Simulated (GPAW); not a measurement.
## Cr2NO2 MXene monolayer: simulated STM images

Aim: Tersoff-Hamann images of Cr2NO2 MXene monolayer at several biases.

Calculated with GPAW 26.7.0; GPAW, PAW setups; layer in a repeated cell with vacuum, relaxation of atoms and in-plane cell, in the first sound run; inputs show where later runs differ.

**1. Set-up**

The cell holds 5 atoms: 2 O, 2 Cr and 1 N. Its edges and angles: a = 2.764 Å, b = 2.764 Å, c = 20.284 Å, α = 90.0°, β = 90.0°, γ = 120.0°. Vacuum lies along c.

**2. Relaxation**

The atoms are relaxed first, since the surface dipole, and with it the work function, follows the positions of the outer layers.

run.py reads:

```python
import json
import numpy as np
from ase import Atoms
from ase.filters import FrechetCellFilter
from ase.optimize import BFGS
from gpaw import GPAW, PW

slab = Atoms(
    ['O', 'Cr', 'N', 'Cr', 'O'],
    positions=[
        [-0.00000, 1.59607, 8.00000],
        [1.38224, 0.79804, 9.05094],
        [0.00000, 0.00000, 10.14173],
        [-0.00000, 1.59607, 11.23252],
        [1.38224, 0.79804, 12.28346]],
    cell=[[2.76448, 0.0, 0.0], [-1.38224, 2.39411, 0.0], [0.0, 0.0, 20.2835]],
    pbc=[True, True, True],
    magmoms=[0.0, 2.0, 0.0, 2.0, 0.0])

slab.calc = GPAW(mode=PW(600), xc='PBE', kpts={'size': (12, 12, 1), 'gamma': True},
                 occupations={'name': 'fermi-dirac', 'width': 0.05}, nbands='160%',
                 convergence={'density': 1e-05}, maxiter=200,
                 symmetry={'tolerance': 1e-3}, txt='slab.txt')
result = {}
# The in-plane cell is free; stress needs a cell that repeats along all three vectors
path = []
opt = BFGS(FrechetCellFilter(slab, mask=[1, 1, 0, 0, 0, 1]), maxstep=0.2)
opt.attach(lambda: path.append((slab.get_potential_energy(), slab.positions.tolist(), slab.get_forces().tolist())))
result['relaxed'] = bool(opt.run(fmax=0.02, steps=45))
result['path'] = path
result['cell'] = slab.cell.tolist()
print('in-plane lattice', slab.cell.cellpar().round(4)[[0, 1, 5]])
energy = slab.get_potential_energy()
fermi = slab.calc.get_fermi_level()
v = slab.calc.get_electrostatic_potential().mean((0, 1)) - fermi
n = slab.calc.get_pseudo_density().mean((0, 1))
L = slab.cell[2, 2]
z = np.arange(len(v)) * L / len(v)
low, high = slab.positions[:, 2].min(), slab.positions[:, 2].max()
below, above = np.interp([low - 5.8, high + 5.8], z, v)
slopes = [np.interp(x, z, np.gradient(v, z)) for x in (low - 5.8, high + 5.8)]
eps = np.array([[slab.calc.get_eigenvalues(k, s) for k in range(len(slab.calc.get_ibz_k_points()))]
                for s in range(slab.calc.get_number_of_spins())]) - fermi
top, bottom = eps[eps < 0].max(), eps[eps > 0].min()
dipole = slab.get_dipole_moment()[2]
print(f'energy {energy:.4f} eV, Fermi level {fermi:.4f} eV, dipole {dipole:.5f} e A')
print(f'potential 5.8 A off the faces, from the Fermi level: lower {below:.4f} eV, upper {above:.4f} eV')
print(f'slope of the potential there: lower {slopes[0]:.5f}, upper {slopes[1]:.5f} eV/A')
print(f'nearest levels on the mesh: {top:.4f} and {bottom:.4f} eV')
print('magnetic moment', round(slab.get_magnetic_moment(), 3))
result.update(energy=energy, fermi=fermi, dipole=dipole, below=below, above=above, slopes=slopes, edges=[top, bottom],
              z=z.tolist(), v=v.tolist(), n=n.tolist(), positions=slab.positions.tolist(),
              forces=slab.get_forces(apply_constraint=False).tolist(), moments=slab.get_magnetic_moments().tolist())
json.dump(result, open('result.json', 'w'))
```

Command:

```console
$ OMP_NUM_THREADS=1 OPENBLAS_NUM_THREADS=1 python run.py
```

Output:

```text
Step          Energy          fmax
BFGS:    0      -41.968438        2.505365
BFGS:    1      -42.208265        1.686657
BFGS:    2      -42.921828        1.135982
BFGS:    3      -42.908732        2.870053
BFGS:    4      -43.185856        0.673879
BFGS:    5      -43.195503        0.308941
BFGS:    6      -43.208878        0.206289
BFGS:    7      -43.227748        0.222322
BFGS:    8      -43.236721        0.242014
BFGS:    9      -43.258673        0.202215
BFGS:   10      -43.269848        0.098178
BFGS:   11      -43.269609        0.025601
BFGS:   12      -43.266715        0.003270
in-plane lattice [  2.9087   2.9087 120.    ]
energy -43.2530 eV, Fermi level -1.7400 eV, dipole -0.00030 e A
potential 5.8 A off the faces, from the Fermi level: lower 6.3947 eV, upper 6.3975 eV
slope of the potential there: lower -0.00129, upper 0.00002 eV/A
nearest levels on the mesh: -0.0024 and 0.0078 eV
magnetic moment 5.0
```

It took 13 min on 1 thread of Intel Xeon 6975P-C (Granite Rapids), shared host; peak memory 0.68 GiB.

Numbers from this step:

```yaml
dipole_along_the_normal: -2.96e-4 e·Å
levels_nearest_the_fermi_level_on_the_mesh: -0.002371, 0.007840 eV from the Fermi level
site_moments: -0.02132, 2.391, -0.02245, 2.391, -0.02132 μB
sum_of_the_site_moments: 4.717 μB
```

The electrostatic potential energy of an electron (without an applied field's), less the Fermi level, planar mean oscillates, so the rows of the table below give means over windows of 1.35 Å about each position, cut where the curve ends. Its maxima inside the range that stand out by 2 % of the span (Å: eV): 8.3: -11.5, 9.6: -5.21, 10.6: -5.21, 12.0: -11.5. Its minima: 8.0: -13.4, 8.9: -18.3, 10.1: -13.4, 11.4: -18.3, 12.3: -13.3.

The electrostatic potential energy of an electron (without an applied field's), less the Fermi level, planar mean by z; means over each step:

z (Å), electrostatic potential energy of an electron (without an applied field's), less the Fermi level, planar mean (eV) and a bar from the least value:
```
     0.68        6.4 ##############################
     2.03        6.4 ##############################
     3.38        6.4 ##############################
     4.73        6.4 ##############################
     6.08        6.3 ##############################
     7.43       -1.0 ###################
     8.78      -13.8 
    10.13       -8.0 #########
    11.48      -13.6 
    12.83       -1.4 ##################
    14.18        6.3 ##############################
    15.53        6.4 ##############################
    16.88        6.4 ##############################
    18.23        6.4 ##############################
    19.58        6.4 ##############################
```

The pseudo valence density, planar mean oscillates, so the rows of the table below give means over windows of 1 Å about each position, cut where the curve ends. Its maxima inside the range that stand out by 2 % of the span (Å: e/Å³): 7.9: 1.06, 10.1: 0.762, 12.3: 1.06. Its minima: 9.3: 0.467, 11.0: 0.467.

Pseudo valence density, planar mean against z; means over each step:

```csv
z (Å),"pseudo valence density, planar mean (e/Å³)"
5,7.2e-5
6,0.00272
7,0.124
8,0.848
9,0.592
10,0.668
11,0.551
12,0.858
13,0.305
14,0.00774
15,2.0e-4
16,6.3e-6
```

Site moment by atom:

```csv
atom,site moment (μB)
O1,-0.02
Cr2,2.39
N3,-0.02
Cr4,2.39
O5,-0.02
```

The relaxation lowered the energy of the cell by 1.31 eV (energies extrapolated to zero smearing; the optimiser's log prints free energies). The largest force left on a free atom is 5.9e-4 eV/Å.

**3. The slab's potential**

With the geometry fixed, the planar mean of the potential gives the vacuum level on each side.

This step: GPAW, PAW setups; slab in vacuum (GPAW 26.7.0).

The cell differs from the one that the last finished run ended in (c 20.284 → 20.374 Å).

run.py reads:

```python
import json
import numpy as np
from ase import Atoms
from ase.dft.stm import STM
from gpaw import GPAW, PW

slab = Atoms(
    ['O', 'Cr', 'N', 'Cr', 'O'],
    positions=[
        [0.00000, 1.67933, 8.00000],
        [1.45434, 0.83967, 8.90347],
        [-0.00000, -0.00000, 10.18689],
        [-0.00000, 1.67933, 11.47031],
        [1.45434, 0.83967, 12.37379]],
    cell=[[2.90868, -0.0, 0.0], [-1.45434, 2.519, 0.0], [0.0, 0.0, 20.3738]],
    pbc=[True, True, False],
    magmoms=[0.0, 2.0, 0.0, 2.0, 0.0])

slab.calc = GPAW(mode=PW(500), xc='PBE', kpts={'size': (12, 12, 1), 'gamma': True},
                 occupations={'name': 'fermi-dirac', 'width': 0.05}, nbands='160%',
                 convergence={'density': 1e-05}, maxiter=200,
                 poissonsolver={'dipolelayer': 'xy'},
                 symmetry={'tolerance': 1e-3}, txt='slab.txt')
result = {}
energy = slab.get_potential_energy()
fermi = slab.calc.get_fermi_level()
v = slab.calc.get_electrostatic_potential().mean((0, 1)) - fermi
n = slab.calc.get_pseudo_density().mean((0, 1))
L = slab.cell[2, 2]
z = np.arange(len(v)) * L / len(v)
low, high = slab.positions[:, 2].min(), slab.positions[:, 2].max()
below, above = np.interp([low - 5.8, high + 5.8], z, v)
slopes = [np.interp(x, z, np.gradient(v, z)) for x in (low - 5.8, high + 5.8)]
eps = np.array([[slab.calc.get_eigenvalues(k, s) for k in range(len(slab.calc.get_ibz_k_points()))]
                for s in range(slab.calc.get_number_of_spins())]) - fermi
top, bottom = eps[eps < 0].max(), eps[eps > 0].min()
dipole = slab.get_dipole_moment()[2]
print(f'energy {energy:.4f} eV, Fermi level {fermi:.4f} eV, dipole {dipole:.5f} e A')
print(f'potential 5.8 A off the faces, from the Fermi level: lower {below:.4f} eV, upper {above:.4f} eV')
print(f'slope of the potential there: lower {slopes[0]:.5f}, upper {slopes[1]:.5f} eV/A')
print(f'nearest levels on the mesh: {top:.4f} and {bottom:.4f} eV')
print('magnetic moment', round(slab.get_magnetic_moment(), 3))
result.update(energy=energy, fermi=fermi, dipole=dipole, below=below, above=above, slopes=slopes, edges=[top, bottom],
              z=z.tolist(), v=v.tolist(), n=n.tolist(), positions=slab.positions.tolist(),
              forces=slab.get_forces(apply_constraint=False).tolist(), moments=slab.get_magnetic_moments().tolist())

# Images need the states of the whole zone, up to time reversal
slab.calc = slab.calc.fixed_density(symmetry={'point_group': False}, txt='states.txt', nbands='220%',
                                    convergence={'bands': 'CBM+0.8'})
stm = STM(slab)
result['stm'] = []
for bias in [-0.5, 0.5]:
    height = high + 3.5
    current = stm.get_averaged_current(bias, height)
    x, y, h = stm.scan(bias, current)
    i, f = divmod(height / L * stm.ldos.shape[2], 1)
    I = abs((1 - f) * stm.ldos[:, :, int(i)] + f * stm.ldos[:, :, int(i) + 1])
    print(f'bias {bias} V: mean current at 3.5 A {current:.4e}, corrugation {np.ptp(h):.4f} A')
    result['stm'].append(dict(bias=bias, current=current, h=(h - high).tolist(), I=I.tolist()))
json.dump(result, open('result.json', 'w'))
```

Output:

```text
energy -42.1322 eV, Fermi level -1.7472 eV, dipole -0.00007 e A
potential 5.8 A off the faces, from the Fermi level: lower 6.3853 eV, upper 6.3903 eV
slope of the potential there: lower -0.00096, upper 0.00096 eV/A
nearest levels on the mesh: -0.0051 and 0.0119 eV
magnetic moment 5.0
bias -0.5 V: mean current at 3.5 A 9.3577e-07, corrugation 0.1847 A
bias 0.5 V: mean current at 3.5 A 2.3816e-06, corrugation 0.1654 A
```

Elapsed: 3 min, on 1 thread; peak memory 0.73 GiB.

Numbers from this step:

| Property | Result |
| --- | --- |
| dipole along the normal | -7.02e-5 e·Å |
| levels nearest the Fermi level on the mesh | -0.005054, 0.01187 eV from the Fermi level |
| upper work function | 6.390 eV |
| lower work function | 6.385 eV |
| site moments | -0.02148, 2.390, -0.02248, 2.390, -0.02148 μB |
| corrugation -0.5 | 0.1847 Å |
| corrugation 0.5 | 0.1654 Å |
| sum of the site moments | 4.715 μB |

The electrostatic potential energy of an electron (without an applied field's), less the Fermi level, planar mean oscillates, so the rows of the table below give means over windows of 1.41 Å about each position, cut where the curve ends. Its maxima inside the range that stand out by 2 % of the span (Å: eV): 8.3: -11.6, 9.7: -5.27, 10.7: -5.27, 12.1: -11.6. Its minima: 8.1: -13.2, 8.9: -18.3, 10.2: -13.4, 11.5: -18.3, 12.3: -13.2.

The electrostatic potential energy of an electron (without an applied field's), less the Fermi level, planar mean by z; means over each step:

```csv
z (Å),"electrostatic potential energy of an electron (without an applied field's), less the Fermi level, planar mean (eV)"
0.70,6.39
2.11,6.39
3.52,6.38
4.93,6.38
6.34,6.22
7.75,-4.67
9.16,-12.1
10.57,-9.55
11.98,-13.2
13.39,4.60
14.80,6.38
16.21,6.39
17.62,6.39
19.03,6.39
```

The pseudo valence density, planar mean oscillates, so the rows of the table below give means over windows of 1 Å about each position, cut where the curve ends. Its maxima inside the range that stand out by 2 % of the span (Å: e/Å³): 8.1: 1.05, 10.2: 0.758, 12.3: 1.05. Its minima: 9.4: 0.459, 10.9: 0.459.

Table of pseudo valence density, planar mean by z; means over each step:

```csv
z (Å),"pseudo valence density, planar mean (e/Å³)"
5,6.4e-5
6,0.00235
7,0.105
8,0.835
9,0.603
10,0.658
11,0.552
12,0.842
13,0.350
14,0.00964
15,2.3e-4
16,8.7e-6
```

Tip height over the top atom over a1 and a2. Sample bias -0.5 V, constant current at the mean current 3.5 Å over the top atom.

Ten even steps from '0' (3.43 Å) to '9' (3.62 Å):
```
112454303454211
125543333455211
345311211354333
454101101454464
543112113454664
333211233346864
003101300189981
033113300997990
344344319511591
555555489101984
445444697117964
322346899599864
111366689986663
111344410144431
111345300354311
```
Columns: a1 from 0 to 0.933; rows upwards: a2 from 0 to 0.933.

Local density of states summed over the bias window over a1 and a2. Sample bias -0.5 V, constant height 3.5 Å over the top atom.

Ten even steps from '0' (0.63 × 1e-6 arbitrary) to '9' (1.11 × 1e-6 arbitrary):
```
335787656787533
458866666688544
578534543587566
786334433687676
776444446776776
666544566667876
356434653589985
366336634787874
676567657633675
788887688303886
778776797337976
555567898689876
434677787787776
334666654566664
334577633677543
```
Columns: a1 from 0 to 0.933; rows upwards: a2 from 0 to 0.933.

Tip height over the top atom over a1 and a2. Sample bias 0.5 V, constant current at the mean current 3.5 Å over the top atom.

Values in Å, 15 rows by 15 columns:
```
3.48 3.48 3.50 3.52 3.53 3.51 3.49 3.46 3.49 3.51 3.53 3.52 3.50 3.48 3.48
3.48 3.50 3.52 3.52 3.50 3.49 3.49 3.49 3.49 3.50 3.52 3.52 3.50 3.48 3.48
3.50 3.52 3.52 3.49 3.46 3.46 3.47 3.46 3.46 3.49 3.52 3.52 3.50 3.46 3.46
3.52 3.52 3.50 3.46 3.45 3.45 3.45 3.45 3.46 3.50 3.52 3.52 3.47 3.43 3.47
3.51 3.51 3.49 3.46 3.45 3.45 3.45 3.46 3.49 3.51 3.51 3.51 3.54 3.54 3.51
3.49 3.49 3.49 3.47 3.45 3.45 3.47 3.49 3.49 3.49 3.51 3.56 3.60 3.56 3.51
3.49 3.46 3.49 3.46 3.45 3.46 3.49 3.46 3.49 3.52 3.54 3.57 3.57 3.54 3.52
3.49 3.49 3.49 3.46 3.46 3.49 3.49 3.49 3.56 3.54 3.52 3.53 3.52 3.54 3.56
3.49 3.50 3.50 3.49 3.50 3.50 3.49 3.52 3.54 3.50 3.47 3.47 3.50 3.54 3.52
3.51 3.52 3.52 3.52 3.52 3.51 3.51 3.54 3.52 3.47 3.46 3.47 3.52 3.54 3.51
3.52 3.52 3.52 3.52 3.52 3.51 3.56 3.57 3.53 3.47 3.47 3.53 3.57 3.56 3.51
3.50 3.50 3.50 3.50 3.47 3.54 3.60 3.57 3.52 3.50 3.52 3.57 3.60 3.54 3.47
3.48 3.48 3.48 3.46 3.43 3.54 3.56 3.54 3.54 3.54 3.54 3.56 3.54 3.43 3.46
3.48 3.48 3.48 3.46 3.47 3.51 3.51 3.52 3.56 3.52 3.51 3.51 3.47 3.46 3.48
3.48 3.48 3.48 3.50 3.52 3.51 3.49 3.49 3.49 3.49 3.51 3.52 3.50 3.48 3.48
```
Columns: a1 from 0 to 0.933; rows upwards: a2 from 0 to 0.933.

Local density of states summed over the bias window over a1 and a2. Sample bias 0.5 V, constant height 3.5 Å over the top atom.

Values in units of 1e-6 arbitrary, 15 rows by 15 columns:
```
2.2 2.2 2.4 2.6 2.6 2.4 2.3 2.3 2.3 2.4 2.6 2.6 2.4 2.2 2.2
2.3 2.4 2.6 2.6 2.4 2.3 2.3 2.3 2.3 2.4 2.6 2.6 2.4 2.3 2.2
2.4 2.6 2.6 2.3 2.1 2.2 2.2 2.2 2.1 2.3 2.6 2.6 2.4 2.2 2.2
2.5 2.6 2.4 2.1 2.0 1.9 1.9 2.0 2.1 2.4 2.6 2.5 2.3 2.2 2.3
2.4 2.4 2.3 2.2 1.9 1.8 1.9 2.2 2.3 2.4 2.4 2.4 2.5 2.5 2.4
2.3 2.3 2.3 2.2 1.9 1.9 2.2 2.3 2.3 2.3 2.4 2.7 2.8 2.7 2.4
2.4 2.3 2.3 2.2 2.0 2.2 2.3 2.3 2.4 2.5 2.6 2.8 2.8 2.6 2.5
2.4 2.3 2.3 2.1 2.1 2.3 2.3 2.4 2.5 2.5 2.5 2.5 2.5 2.5 2.5
2.3 2.4 2.4 2.3 2.4 2.4 2.3 2.5 2.5 2.4 2.3 2.3 2.4 2.5 2.5
2.4 2.6 2.6 2.6 2.6 2.4 2.4 2.6 2.5 2.3 2.2 2.3 2.5 2.6 2.4
2.5 2.6 2.6 2.6 2.5 2.4 2.7 2.8 2.5 2.3 2.3 2.5 2.8 2.7 2.4
2.4 2.4 2.4 2.4 2.3 2.5 2.8 2.8 2.5 2.4 2.5 2.8 2.8 2.5 2.3
2.3 2.2 2.3 2.2 2.2 2.5 2.7 2.6 2.5 2.5 2.6 2.7 2.5 2.2 2.2
2.2 2.2 2.2 2.2 2.3 2.4 2.4 2.5 2.5 2.5 2.4 2.4 2.3 2.2 2.2
2.2 2.2 2.3 2.4 2.5 2.4 2.3 2.4 2.4 2.3 2.4 2.5 2.4 2.3 2.2
```
Columns: a1 from 0 to 0.933; rows upwards: a2 from 0 to 0.933.

Force by atom:

```csv
atom,x (eV/Å),y (eV/Å),z (eV/Å),size
O1,0.0000,0.0000,-0.0590,0.0590
Cr2,0.0000,0.0000,-0.0197,0.0197
N3,0.0000,0.0000,0.0000,0.0000
Cr4,0.0000,0.0000,0.0197,0.0197
O5,0.0000,0.0000,0.0590,0.0590
```

The potential is flat to 9.6e-4 eV/Å where it is read, so the vacuum is wide enough.

**4. What came out**

```json
{"work function, upper and lower face": "6.390 and 6.385 eV", "dipole along the normal": "-7.0e-5 e Å, near the numerical noise", "corrugation at -0.5 V": "0.185 Å as printed, 0.10 Å or less without short-wave noise", "corrugation at 0.5 V": "0.165 Å as printed, 0.075 Å or less without short-wave noise"}
```

What this shows: At -0.5 V and 0.5 V GPAW's map carries short-wave noise, which can't be real at this height: without waves under 1.5 Å it spans 0.10 Å against 0.18 Å printed and 0.075 Å against 0.17 Å printed. The reading below uses the filtered value, which may still be too high. The corrugation at constant current is largest at -0.5 V, where the tip height varies by 0.10 Å over the cell. Negative sample bias images filled states, positive bias empty ones. The images are of Tersoff-Hamann type: an s-wave tip, no tip-sample forces, heights closer than in a microscope. The starting lattice was a guess from atomic radii; the relaxation moved it by 5 %. One magnetic start was tried; another order may lie lower. The layer's cell and atoms come from the relaxation; spin-orbit coupling and temperature are left out.

[Logs are printed without paths, hosts, clocks, repeated set-up lines and the standing remarks that a program may print on its own settings, such as how far it seeks lower states.]

[Hosts, paths, dates, database ids (printed as entryN), source tags and the programs' standing remarks are cut or masked in the printed files.]
